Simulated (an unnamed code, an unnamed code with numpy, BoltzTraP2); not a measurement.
# KLiI2 (invented, alpha-NaFeO2 type): Seebeck coefficient, 300 K against p-type doping, fitted and tested on a withheld row

System: KLiI2 (invented, alpha-NaFeO2 type), 1 Li, 1 K and 2 I in the cell, space group R-3m. Cell as run: a = 8.288, b = 8.288, c = 8.288 Å, angles 32.2, 32.2, 32.2°, 4 atoms. From the study “Carriers in KLiI2 (invented, alpha-NaFeO2 type)”.

Method: DFT PBE, scalar-relativistic, plane waves, PAW (unnamed code). Settings shared by all rows: cutoff 420 eV. Semilocal functionals usually give gaps that are too small, and light masses that are too light along with them. Spin–orbit coupling is left out, which can shift and split bands of the heavier elements. The structure was built on a prototype and is not known to exist; its stability against other structures was not tested.

Boltzmann transport in rigid bands with a constant relaxation time, without phonon drag. Mean of the diagonal.

Computed values, one withheld:

| p-type doping (cm⁻³) | Seebeck coefficient, 300 K (μV/K) |
| --- | --- |
| 1.000e17 | 910.8 |
| 1.000e18 | ? |
| 3.000e18 | 617.8 |
| 1.000e19 | 514.2 |
| 3.000e19 | 420.1 |
| 1.000e20 | 318.0 |
| 3.000e20 | 228.1 |
| 1.000e21 | 138.3 |

Q: Fit the rows given and predict the Seebeck coefficient, 300 K at p-type doping = 1.000e18 cm⁻³.

**Law.** For a non-degenerate semiconductor the Seebeck coefficient moves by (k/e) ln 10 = 198 μV/K for each decade of carriers, a straight line in log10 n. Only rows with |S| over 200 μV/K (a picked bound, near the onset of degeneracy) and past any maximum of |S| are used. In symbols, S = c0 + c1 log10 n, with Seebeck coefficient, 300 K in μV/K.

**Fit.** Least squares on 6 rows: the means are 19.0718 for log10 n and 501.5 for the value; the sums about the means are Sxx = 7.65163 and Sxy = -1505.56. So c1 = Sxy/Sxx = -196.764 and c0 = 501.5 − c1 × 19.0718 = 4254.15.

```
p-type doping (cm⁻³)  log10 n  computed     fit  computed − fit
            1.000e17       17     910.8  909.16            1.64
            3.000e18   18.477     617.8  618.54           -0.74
            1.000e19       19     514.2  515.63           -1.43
            3.000e19   19.477     420.1  421.78           -1.68
            1.000e20       20     318.0  318.87           -0.87
            3.000e20   20.477     228.1  225.01            3.09
```

The slope is -197 μV/K a decade, 99 % of the non-degenerate 198.

**Prediction.** At p-type doping = 1.000e18 cm⁻³, log10 n = 18, so the law predicts 712.40 μV/K. The computed value is 712.4 μV/K, within one unit of its last digit of the prediction. The row lies between fitted rows, so this is an interpolation. The miss is of the size of the rounding of the printed values.

Wall times in the study that this comes from, which may hold more runs than are used here (unnamed code, PBE, KLiI2, 4 atoms, k-mesh 6×6×6, cutoff 420 eV), all on 2 threads of Arm Neoverse V2, shared host:

| run | dense mesh | runs | wall time |
| --- | --- | --- | --- |
| SCF | – | 2 | 3 to 3.2 s each |
| cell relaxation | – | 3 | 12 to 18 s each |
| SCF, dense-mesh levels and bands, from a saved state | 18×18×18 | 1 | 44 s |
| SCF and states at listed k-points, from a saved state | – | 3 | 4.7 to 11 s each |

[Launcher and loader lines and one remark on files are left out of these logs.]

[Logs are printed without paths, hosts, clocks, repeated set-up lines and the standing remarks that a program may print on its own settings, such as how far it seeks lower states.]

[Hosts, paths, dates, database ids (printed as entryN), source tags and the programs' standing remarks are cut or masked in the printed files.]
